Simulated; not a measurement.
## SnSe2/SnSe2/SnSe2 (1T multilayer): band gap by G0W0 on PBE

Aim: the quasiparticle gap of SnSe2/SnSe2/SnSe2 (1T multilayer), starting from PBE.

Calculated with an electronic-structure code; PBE, then G0W0 on it, plane waves, PAW.

**1. Set-up**

The cell holds 9 atoms: 3 Sn and 6 Se. Cell: a = 3.870 Å, b = 3.870 Å, c = 58.600 Å, α = 90.0°, β = 90.0°, γ = 120.0°. It derives from Se2Sn1. Regions: layer 1 (SnSe2), 3 atoms (1 Sn and 2 Se); layer 2 (SnSe2), 3 atoms (1 Sn and 2 Se); layer 3 (SnSe2), 3 atoms (1 Sn and 2 Se). Vacuum lies along c.

The start is a generated structure, not a measured one. At the settings of the band run the largest force is still 0.10 eV/Å. The Coulomb interaction is cut off across the vacuum.

**2. Relaxation**

The structure is relaxed first.

This step: DFT, PBE-D3(BJ), plane waves, PAW; PAW set soft_1.

input.yaml

```yaml
crystal:
  lattice:
    - [3.87, 0.0, 0.0]
    - [-1.935, 3.3515183126, 0.0]
    - [0.0, 0.0, 58.6]
  atoms:
    - { symbol: Sn, position: [0.0, 0.0, 0.3931740614] }
    - { symbol: Se, position: [0.3333333333, 0.6666666667, 0.4201365188] }
    - { symbol: Se, position: [0.6666666667, 0.3333333333, 0.3662116041] }
    - { symbol: Sn, position: [0.0, 0.0, 0.5] }
    - { symbol: Se, position: [0.3333333333, 0.6666666667, 0.5269624573] }
    - { symbol: Se, position: [0.6666666667, 0.3333333333, 0.4730375427] }
    - { symbol: Sn, position: [0.0, 0.0, 0.6068259386] }
    - { symbol: Se, position: [0.3333333333, 0.6666666667, 0.6337883959] }
    - { symbol: Se, position: [0.6666666667, 0.3333333333, 0.5798634812] }
  periodic: [true, true, false]
kpoints:
  mp_grid: { grid: [6, 6, 1] }
hamiltonian:
  xc: pbe
  dispersion: d3bj
  pseudopotentials: { kind: paw, paw: { folder: soft_1 } }
scf:
  occupations: { method: fermi_dirac, width: 0.02 }
relax:
  f_tol: 0.01
  max_steps: 100
  cell: {}
```

Command:

```console
> dft run input.yaml --threads 3 --pin off --max-ram 92160MiB --backend cuda --events-out ev --progress --plain --runs-dir out --devices 1 --max-vram 13GiB
```

Numbers of over 12 decimals in the logs are rounded to 6 here.

Output:

```text
GPUs: using 1 of 1 available (devices: 1).
Engine: dft, x86_64-unknown-linux-gnu
Pseudopotentials: kind: paw
Pseudopotential: Sn, paw, valence charge 14, recommended cutoff 420 eV (normal), soft_1/Sn.paw
Pseudopotential: Se, paw, valence charge 16, recommended cutoff 420 eV (normal), soft_1/Se.paw
Functional definition: PBE
  parameter kappa = 0.804
  parameter beta = 0.066725
  exchange = pbe_x(kappa = kappa, mu = beta*pi^2/3)
  correlation = pbe_c(beta = beta)
device memory: the entry about to start is reckoned to put 5.8 GiB on a device that reports 33.0 GiB free (of which the cap on the GPU budget leaves the run 13.0 GiB)
GPU FFT provider: cuFFT
GPU libraries: cuBLAS 13.8.2, cuFFT 12.4.0, cuSOLVER 12.3.4
Crystal: 9 atoms, lattice volume = 760.064 Å³
Basis set: ecut = 420 eV, 15003 PW (Γ), exchange–correlation on 54×54×800 points (8 copies of the dense FFT grid, shifted against one another)
Bands: 83, of which v1, the nominal top of the filled ones, is band 69 counted from 1 (68 counted from 0)
Symmetry: 12 space group operations
Space group: P-3m1 (ITA 164), of the structure as read, at distance tolerance 9.1e-5 Å
k-points: 7 of 36
Non-local potential: Sn, projectors of the file, l = 0: 2, l = 1: 2, l = 2: 2, l = 3: 1
Non-local potential: Se, projectors of the file, l = 0: 2, l = 1: 2, l = 2: 3, l = 3: 1
PAW form: soft (Blöchl's): semilocal exchange-correlation on the pseudo side does not see the compensation charge
PAW one-centre angular grid: Sn, 590 points (default); XC on 64 Gauss nodes
PAW one-centre angular grid: Se, 590 points (default); XC on 64 Gauss nodes
Initial density: superposition of atomic densities (neutral atoms: chi_scale 0, normalization atom)
Initial wavefunctions: pseudopotential atomic-orbital guess
GPU buffer pool allocated for 291600 grid points (all kernels)
GPU transforms: local potential and band sums: pruned to the plane-wave sphere, on 25×25×400
Functional: x = pbe(κ = 0.804, μ = 0.219515), c = pbe(β = 0.066725)
iter 1 solved again at ethr=2.24e-3 eV; its pass at ethr=3.10e-3 eV (dr2=3.09e0 eV) is discarded
SCF iter   1: F=—  HF=-50894.010061 eV  |F-HF|=—  |Δ(HF+E_count)|=         —  Δρ=1.65e-2  dr2=3.13e0  ethr=2.24e-3  ⟨swp⟩=3.0  Hψ=3531  notcnv=0
preconditioner: auto → Resta (q_TF=auto, 2.053 Å⁻¹)  ε∞=1.6  [insulator: Δε(μ)=1.028 eV  Ē_g=15.440 eV  σ=0.020 eV  W_gap=1.00  n_scr=128 (ndim 8)  ℏωp=11.9 eV  f_vac=0.673  D(μ)=0.00/eV (n_scr^D=0)  ε∞_Penn≈1.6  vacuum switching on, ρ_ref=1.7e-2 e/Å³]
SCF iter   2: F=—  HF=-50893.224247 eV  |F-HF|=—  |Δ(HF+E_count)|=   7.86e-1  Δρ=7.19e-3  dr2=3.97e-1  ethr=2.24e-3  ⟨swp⟩=4.1  Hψ=1094  notcnv=0
SCF iter   3: F=—  HF=-50893.181829 eV  |F-HF|=—  |Δ(HF+E_count)|=   4.24e-2  Δρ=3.73e-3  dr2=8.69e-2  ethr=2.88e-4  ⟨swp⟩=3.7  Hψ=1012  notcnv=0  defer=54
SCF iter   4: F=—  HF=-50893.184956 eV  |F-HF|=—  |Δ(HF+E_count)|=   3.13e-3  Δρ=1.02e-3  dr2=4.86e-2  ethr=6.30e-5  ⟨swp⟩=3.3  Hψ=853  notcnv=0  defer=54
SCF iter   5: F=—  HF=-50893.190944 eV  |F-HF|=—  |Δ(HF+E_count)|=   5.99e-3  Δρ=9.98e-4  dr2=1.01e-1  ethr=3.52e-5  ⟨swp⟩=4.0  Hψ=777  notcnv=0  defer=54
SCF iter   6: F=—  HF=-50893.181946 eV  |F-HF|=—  |Δ(HF+E_count)|=   9.00e-3  Δρ=2.88e-4  dr2=5.52e-3  ethr=3.52e-5  ⟨swp⟩=3.1  Hψ=861  notcnv=0  defer=54
SCF iter   7: F=—  HF=-50893.181600 eV  |F-HF|=—  |Δ(HF+E_count)|=   3.45e-4  Δρ=5.92e-5  dr2=1.12e-4  ethr=4.00e-6  ⟨swp⟩=2.4  Hψ=847  notcnv=0  defer=54
SCF iter   8: F=—  HF=-50893.181492 eV  |F-HF|=—  |Δ(HF+E_count)|=   1.08e-4  Δρ=2.52e-5  dr2=8.13e-6  ethr=8.09e-8  ⟨swp⟩=3.6  Hψ=986  notcnv=0  defer=54
SCF iter   9: F=—  HF=-50893.181840 eV  |F-HF|=—  |Δ(HF+E_count)|=   3.48e-4  Δρ=8.39e-6  dr2=1.25e-6  ethr=5.89e-9  ⟨swp⟩=3.3  Hψ=1017  notcnv=0  defer=54
SCF iter  10: F=—  HF=-50893.181840 eV  |F-HF|=—  |Δ(HF+E_count)|=   2.29e-7  Δρ=3.36e-6  dr2=1.13e-7  ethr=9.07e-10  ⟨swp⟩=3.6  Hψ=1045  notcnv=0  defer=54
SCF iter  11: F=-50893.181840 eV  HF=-50893.181840 eV  |F-HF|=5.34e-9  |Δ(HF+E_count)|=   1.77e-8  Δρ=9.58e-7  dr2=8.93e-9  ethr=7.25e-11  ⟨swp⟩=6.0  Hψ=2338  notcnv=0
SCF 1 converged in 11 iterations: F = -50893.181840 eV  dr2 = 8.93e-9
  greatest PAW one-centre occupation: 1.000 electrons in one spin orbital (limit 2), on the Se atom at site 5 (counted from 0), in its partial waves of l = 2
relax step   1: F+E_penalty+E_count = -50893.18184037 eV  Δ(F+E_penalty+E_count) = +0.000e0 eV  max|allowed force component| = 1.029e-1 eV/Å  Δτ_max = 0.0000 Å  P = -2.152 N/m  Ω = 760.064 Å³  fix = [c, alpha, beta]  reactions: c -0.000 N/m  (11 SCF iters, dr2 threshold 1.00e-7 eV, accepted)
[...]
relax step   2: F+E_penalty+E_count = -50893.16968135 eV  Δ(F+E_penalty+E_count) = +1.216e-2 eV  max|allowed force component| = 3.911e-1 eV/Å  Δτ_max = 0.1925 Å  P = +0.666 N/m  Ω = 733.132 Å³  energy of the carried Pulay correction = +5.443e-4 eV  fix = [c, alpha, beta]  (8 SCF iters, dr2 threshold 9.00e-7 eV, rejected (line search))
[...]
relax step   3: F+E_penalty+E_count = -50893.21533962 eV  Δ(F+E_penalty+E_count) = -3.350e-2 eV  max|allowed force component| = 2.673e-2 eV/Å  Δτ_max = 0.0931 Å  P = -0.519 N/m  Ω = 747.675 Å³  energy of the carried Pulay correction = +2.480e-4 eV  fix = [c, alpha, beta]  reactions: c -0.000 N/m  (14 SCF iters, accepted)
[...]
relax step   4: F+E_penalty+E_count = -50893.22466261 eV  Δ(F+E_penalty+E_count) = -9.323e-3 eV  max|allowed force component| = 1.053e-2 eV/Å  Δτ_max = 0.0966 Å  P = +0.227 N/m  Ω = 744.809 Å³  energy of the carried Pulay correction = +3.059e-4 eV  fix = [c, alpha, beta]  reactions: c +0.000 N/m  (7 SCF iters, dr2 threshold 1.02e-7 eV, accepted)
[...]
relax step   5: F+E_penalty+E_count = -50893.22764351 eV  Δ(F+E_penalty+E_count) = -2.981e-3 eV  max|allowed force component| = 9.243e-3 eV/Å  Δτ_max = 0.1004 Å  P = +0.222 N/m  Ω = 746.802 Å³  energy of the carried Pulay correction = +2.656e-4 eV  fix = [c, alpha, beta]  reactions: c +0.000 N/m  (9 SCF iters, dr2 threshold 1.95e-8 eV, accepted)
[...]
relax step   6: F+E_penalty+E_count = -50893.22783263 eV  Δ(F+E_penalty+E_count) = -1.891e-4 eV  max|allowed force component| = 7.353e-4 eV/Å  Δτ_max = 0.0055 Å  P = +0.037 N/m  Ω = 748.031 Å³  energy of the carried Pulay correction = +2.408e-4 eV  fix = [c, alpha, beta]  reactions: c +0.000 N/m  (6 SCF iters, dr2 threshold 1.86e-8 eV, accepted)
[...]
relax step   7: F+E_penalty+E_count = -50893.22758982 eV  Δ(F+E_penalty+E_count) = +2.428e-4 eV  max|allowed force component| = 7.529e-4 eV/Å  Δτ_max = 0.0000 Å  P = +0.038 N/m  Ω = 748.031 Å³  fix = [c, alpha, beta]  reactions: c +0.000 N/m  stress off target by 3.80e-2 N/m on what of the cell is left free  SCF on the basis re-selected at this cell (its energy is not comparable with the rows above)  (7 SCF iters)
basis re-selected at this cell: Δ(F+E_penalty+E_count) = +2.428e-4 eV, ΔP = +0.001 N/m vs the last step (what re-selecting the basis moved, of the pressure what is left beyond the Pulay correction that the steps carried, after the strain that the cell walked since its last selection, with what the two solves' SCF thresholds leave and, on support functions, any second-order correction that the steps lacked; it is no m [...]
SCF converged after 7 iterations
Free energy (F): -50893.227590 eV
Harris-Foulkes:  -50893.227590 eV  (|F-HF|=9.24e-10)
Internal energy: -50893.227590 eV  (E = F + TS)
E sigma→0 (E₀):  -50893.227590 eV
Fermi energy:    -5.579021 eV
--- Per-component energies (eV) ---
  E_band       = -4502.949149
  E_kinetic    = 1168.792289
  E_local      = -1204330.810530  (includes V_loc(G=0)·N_el)
  E_nonlocal   = -1690.788450
  E_hartree    = 601619.788866
  E_xc         = -886.082149
  E_vxc        = -780.653706  (∫ρ·V_xc dr)
  E_paw        = -25895.114658  (= ΣΔE_a)
  E_vpaw       = -2109.063729  (= ΣTr[D̂ρ^β])
  E_aug_tail   = -0.001392  (compensation charges beyond the density's cutoff)
  E_ewald      = 579123.914488
  E_disp       = -2.926054  (pairwise vdW)
  E_smearing   = -0.000000  (= −TS)
  E_closure    = -0.000000  (closes the sum)
  Σ components = -50893.227590   (vs F -50893.227590, Δ=0.00e0)
--- Forces (eV/Å), atoms counted from 1 ---
  atom   1  Sn     0.00000000     0.00000000    -0.00001465
  atom   2  Se     0.00000000     0.00000000     0.00048746
  atom   3  Se     0.00000000    -0.00000000    -0.00041818
  atom   4  Sn     0.00000000    -0.00000000     0.00000000
  atom   5  Se     0.00000000     0.00000000     0.00075287
  atom   6  Se     0.00000000    -0.00000000    -0.00075287
  atom   7  Sn     0.00000000    -0.00000000     0.00001465
  atom   8  Se    -0.00000000     0.00000000     0.00041818
  atom   9  Se     0.00000000    -0.00000000    -0.00048746
  max |Σ_I F_I| component: 1.16e-18 eV/Å
--- 2D stress c σ (N/m, compression-positive) ---
        0.037973      -0.000000      -0.000000
        0.000000       0.037973      -0.000000
       -0.000000      -0.000000       0.000000
  P = ½ c Tr σ = 0.0380 N/m
--- Band table (eV; the first three rows and the last of 7) ---
  k-point 0: bands = [... 65 lower, -6.1022, -6.1022, -6.0415, -6.0415, -4.8006, -4.1708, -3.5982, -2.9387, ... 10 higher]
  k-point 1: bands = [... 65 lower, -6.2106, -6.0396, -6.0070, -5.9280, -4.0158, -3.7967, -3.5913, -2.2522, ... 10 higher]
  k-point 2: bands = [... 65 lower, -6.4763, -6.3351, -6.2464, -6.0734, -4.9679, -4.6279, -4.4040, -1.9795, ... 10 higher]
  k-point 6: bands = [... 65 lower, -6.8673, -6.8673, -6.3429, -6.3429, -4.7623, -4.2439, -3.7311, -1.3038, ... 10 higher]
  the weakly bound empty levels are not read free of the cell's end (no_gap_told)
--- Relaxed structure (6 steps of the walk, 5 accepted, 1 SCFs on fresh bases) ---
  F+E_penalty+E_count = -50893.22758982 eV   max|allowed force component| = 7.529e-4 eV/Å   (the final SCF, on the basis selected at the relaxed cell)
  cell:  # Å, volume = 748.0307 Å³
    - [3.839243, 0, 0]
    - [-1.919621, 3.324882, 0]
    - [0, 0, 58.6]
  atoms:
    - { symbol: Sn, position: [-5.088370216730642e-18, 0, 0.397714] }
    - { symbol: Se, position: [0.333333, 0.666667, 0.424911] }
    - { symbol: Se, position: [0.666667, 0.333333, 0.370521] }
    - { symbol: Sn, position: [0, 0, 0.5] }
    - { symbol: Se, position: [0.333333, 0.666667, 0.527166] }
    - { symbol: Se, position: [0.666667, 0.333333, 0.472834] }
    - { symbol: Sn, position: [5.088370216730643e-18, 0, 0.602286] }
    - { symbol: Se, position: [0.333333, 0.666667, 0.629479] }
    - { symbol: Se, position: [0.666667, 0.333333, 0.575089] }
```

Wall time 19 s (1 × NVIDIA H100 80GB HBM3 (shared by 6 runs) with 3 threads of AMD EPYC 7R13 (Zen 3), shared host); peak memory 1.1 GiB.

Step by step:

```csv
step,energy less that of the first step (eV),largest force component (eV/Å),volume (Å³)
1,0.0000,0.1029,760.06
2,0.0122,0.3911,733.13
3,-0.0335,0.0267,747.68
4,-0.0428,0.0105,744.81
5,-0.0458,0.0092,746.80
6,-0.0460,0.0007,748.03
7*,-0.0458,0.0008,748.03
```

Relaxation steps marked * repeat the geometry before them on a plane-wave basis chosen anew for their cell, so energy and pressure can jump there. Relaxation step 2 was tried and not accepted.

The run keeps the 12 symmetry operations that it works with, so distortions that break them were not tested.

```csv
cell as run,before,after,change
a (Å),3.870,3.839,-0.8 %
b (Å),3.870,3.839,-0.8 %
```

The atoms that moved most (Å, along periodic axes as changes of fractional coordinates times the final cell, across vacuum about the mean position):

```csv
atom,dx,dy,dz,length
Se2,0.000,0.000,0.280,0.280
Se9,0.000,0.000,-0.280,0.280
Sn7,0.000,0.000,-0.266,0.266
Sn1,0.000,0.000,0.266,0.266
Se3,0.000,0.000,0.253,0.253
Se8,0.000,0.000,-0.253,0.253
Se5,0.000,0.000,0.012,0.012
Se6,0.000,0.000,-0.012,0.012
```

Final coordinates:

```cif
data_structure
_symmetry_space_group_name_H-M 'P 1'
_symmetry_Int_Tables_number 1
_cell_length_a 3.8392
_cell_length_b 3.8392
_cell_length_c 58.6000
_cell_angle_alpha 90.000
_cell_angle_beta 90.000
_cell_angle_gamma 120.000
_cell_volume 748.03
loop_
_atom_site_label
_atom_site_type_symbol
_atom_site_fract_x
_atom_site_fract_y
_atom_site_fract_z
_atom_site_occupancy
Sn1 Sn 0.00000 0.00000 0.39771 1
Se2 Se 0.33333 0.66667 0.42491 1
Se3 Se 0.66667 0.33333 0.37052 1
Sn4 Sn 0.00000 0.00000 0.50000 1
Se5 Se 0.33333 0.66667 0.52717 1
Se6 Se 0.66667 0.33333 0.47283 1
Sn7 Sn 0.00000 0.00000 0.60229 1
Se8 Se 0.33333 0.66667 0.62948 1
Se9 Se 0.66667 0.33333 0.57509 1
```

The program's warnings for this run: band table not solved further.

**3. Bands along the symmetry lines**

Levels along a band path and on the mesh show where this functional puts the band edges.

This step: DFT, PBE, plane waves, PAW; PAW set soft_1.

The cell differs from the one that the last finished run ended in (c 58.600 → 53.500 Å).

input.yaml

```yaml
crystal:
  lattice:
    - [3.839242857, 0.0, 0.0]
    - [-1.9196214285, 3.3248818455, 0.0]
    - [0.0, 0.0, 53.5]
  atoms:
    - { symbol: Sn, position: [0.0, 0.0, 0.3879636365] }
    - { symbol: Se, position: [0.3333333333, 0.6666666667, 0.4177533485] }
    - { symbol: Se, position: [0.6666666667, 0.3333333333, 0.3581780851] }
    - { symbol: Sn, position: [0.0, 0.0, 0.5] }
    - { symbol: Se, position: [0.3333333333, 0.6666666667, 0.5297559054] }
    - { symbol: Se, position: [0.6666666667, 0.3333333333, 0.4702440946] }
    - { symbol: Sn, position: [0.0, 0.0, 0.6120363635] }
    - { symbol: Se, position: [0.3333333333, 0.6666666667, 0.6418219149] }
    - { symbol: Se, position: [0.6666666667, 0.3333333333, 0.5822466515] }
  periodic: [true, true, false]
kpoints:
  mp_grid: { grid: [6, 6, 1] }
  band_path:
    path:
      - [0, 0, 0]
      - [0.5, 0, 0]
      - [0.3333333333333, 0.3333333333333, 0]
      - [0, 0, 0]
    npoints: 10
hamiltonian:
  xc: pbe
  pseudopotentials: { kind: paw, paw: { folder: soft_1 } }
scf:
  occupations: { method: fermi_dirac, width: 0.02 }
  n_extra_bands: 7
output:
  eigenvalues: true
  forces: true
  stress: true
  write_density: true
  write_potential: true
  elf: true
  volumetric_format: npy
```

Output:

```text
[...]
GPUs: using 1 of 1 available (devices: 1).
[...]
GPU FFT provider: cuFFT
GPU libraries: cuBLAS 13.8.2, cuFFT 12.4.0, cuSOLVER 12.3.4
Crystal: 9 atoms, lattice volume = 682.929 Å³
Basis set: ecut = 420 eV, 13307 PW (Γ), exchange–correlation on 54×54×720 points (8 copies of the dense FFT grid, shifted against one another)
Bands: 76, of which v1, the nominal top of the filled ones, is band 69 counted from 1 (68 counted from 0)
Symmetry: 12 space group operations
[...]
k-points: 7 of 36
[...]
GPU buffer pool allocated for 262440 grid points (all kernels)
[...]
SCF iter  10: F=-50890.301536 eV  HF=-50890.301536 eV  |F-HF|=4.58e-8  |Δ(HF+E_count)|=   2.04e-7  Δρ=2.22e-6  dr2=3.05e-8  ethr=7.25e-11  ⟨swp⟩=23.9  Hψ=6080  notcnv=0
SCF 1 converged in 10 iterations: F = -50890.301536 eV  dr2 = 3.05e-8
[...]
NSCF: frozen V_eff on 31 k-points
SCF converged after 10 iterations
Free energy (F): -50890.301536 eV
[...]
Internal energy: -50890.301536 eV  (E = F + TS)
E sigma→0 (E₀):  -50890.301536 eV
Fermi energy:    -5.579003 eV
[...]
--- Forces (eV/Å), atoms counted from 1 ---
  atom   1  Sn    -0.00000000     0.00000000    -0.06768813
  atom   2  Se    -0.00000000     0.00000000    -0.02583247
  atom   3  Se     0.00000000    -0.00000000    -0.09690704
  atom   4  Sn     0.00000000     0.00000000     0.00000000
  atom   5  Se    -0.00000000     0.00000000    -0.00750867
  atom   6  Se     0.00000000    -0.00000000     0.00750867
  atom   7  Sn     0.00000000    -0.00000000     0.06768813
  atom   8  Se     0.00000000     0.00000000     0.09690704
  atom   9  Se     0.00000000    -0.00000000     0.02583247
  max |Σ_I F_I| component: 1.39e-17 eV/Å
--- 2D stress c σ (N/m, compression-positive) ---
        3.849076       0.000000       0.000000
        0.000000       3.849076       0.000000
        0.000000       0.000000       0.000000
  P = ½ c Tr σ = 3.8491 N/m
--- Band table (eV; the first three rows and the last of 7) ---
  k-point 0: bands = [... 65 lower, -6.1022, -6.1022, -6.0415, -6.0415, -4.8006, -4.1708, -3.5981, -2.9387, ... 3 higher]
  k-point 1: bands = [... 65 lower, -6.2106, -6.0396, -6.0070, -5.9279, -4.0158, -3.7966, -3.5913, -2.2522, ... 3 higher]
  k-point 2: bands = [... 65 lower, -6.4763, -6.3351, -6.2464, -6.0734, -4.9679, -4.6279, -4.4040, -1.9795, ... 3 higher]
  k-point 6: bands = [... 65 lower, -6.8673, -6.8673, -6.3429, -6.3429, -4.7623, -4.2439, -3.7311, -1.3038, ... 3 higher]
```

It took 10 s on 1 × NVIDIA H100 80GB HBM3 (shared by 6 runs) with 3 threads; peak memory 1.3 GiB.

Reading the cycles: dr2 is the Hartree energy of the density residual (eV), the measure of convergence; HF is the Harris–Foulkes estimate of the energy, which meets the free energy F at convergence.

This step gave:

| Property | Result |
| --- | --- |
| filled bands | 69 |
| gap | 0.6446 eV |
| valence top at | k = (0.100, 0.100, 0.000) |
| conduction bottom at | M |
| least direct gap | 0.9270 eV |
| cell height | 53.50 Å |
| thickness between outer atoms | 15.17 Å |
| ionisation potential (top face) | 5.888 eV |
| electron affinity (top face) | 5.243 eV |

Over mesh and path the gap is 0.645 eV, from k = (0.100, 0.100, 0.000) to k = (0.500, 0.000, 0.000). The least direct gap found is 0.927 eV, at k = (0.450, 0.000, 0.000).

The electronic bands at the labelled points (eV, zero at the top of the highest nominally filled band):

```csv
point,band 66,band 67,band 68,band 69,band 70,band 71,band 72,band 73
Γ,-0.21,-0.21,-0.15,-0.15,1.09,1.72,2.29,2.95
halfway,-0.45,-0.24,-0.22,-0.10,1.35,1.71,2.01,3.83
M,-0.80,-0.73,-0.48,-0.29,0.64,0.70,1.08,3.75
halfway,-1.05,-0.87,-0.61,-0.43,1.34,1.47,1.55,4.50
K,-0.98,-0.98,-0.46,-0.46,1.13,1.64,2.16,4.58
halfway,-1.00,-0.75,-0.28,-0.13,1.96,2.01,2.02,4.46
Γ,-0.21,-0.21,-0.15,-0.15,1.09,1.72,2.29,2.95
```

ELF in the ca plane at fractional y = 0.000, with atoms of Sn within 0.2 Å of it. It is the smooth field of the valence electrons, not physical close to the nuclei.

Ten even steps from '0' (0.00) to '9' (0.73), each cell a mean:
```
00000000000000000000233100232100000013310013
00000000000000000012343322343210001234332233
00000000000000002356665333466652013566543345
00000000000000024789986423589984116898743347
00000000000000136899986312589995127999742247
00000000000000135899986322589995126999742247
00000000000000013578876433578873014788643346
00000000000000001234554333345431002345433334
00000000000000000001233101333100000123320023
00000000000000000000232000232100000012310013
```
Columns run along c (16.0 Å, from fractional 0.22 to 0.52 of the cell), rows up along a (3.8 Å). Atoms in or near the plane, at fractional coordinates: Sn at (0.39, 0.00), Sn at (0.50, 0.00).

Valence density in the ca plane at fractional y = 0.000, with atoms of Sn within 0.2 Å of it. It is the smooth field of the valence electrons, not physical close to the nuclei.

Ten steps, logarithmic in the rise over the least value, from '0' (0 e/Å³) to '9' (11 e/Å³), each cell a mean:
```
00000000000000000000125898631000000011379974
00000000000000000001123566421100000011246652
00000000000000000011222233222110001122223322
00000000000000000012222211222221011222221122
00000000000000000122322111222221111222211112
00000000000000000112222111222221111222211112
00000000000000000012222222222211001122222222
00000000000000000001122344321110000112234432
00000000000000000000124787521100000011368863
00000000000000000000125899731000000012489984
```
Columns run along c (16.0 Å, from fractional 0.22 to 0.52 of the cell), rows up along a (3.8 Å). Atoms in or near the plane, at fractional coordinates: Sn at (0.39, 0.00), Sn at (0.50, 0.00).

[end of part 1 of 2]

[Paths, hosts, dates, memory and timing lines, banners, echoed tables and standing remarks are left out of the program output.]

[Logs are printed without paths, hosts, clocks, repeated set-up lines and the standing remarks that a program may print on its own settings, such as how far it seeks lower states.]

[Runs of the session that timed out or met a known fault of the program may be left out.]

[Cells called generated may have been cut or substituted from an entry of the Crystallography Open Database or the Materials Project.]

[Hosts, paths, dates, database ids (printed as entryN), source tags and the programs' standing remarks are cut or masked in the printed files.]
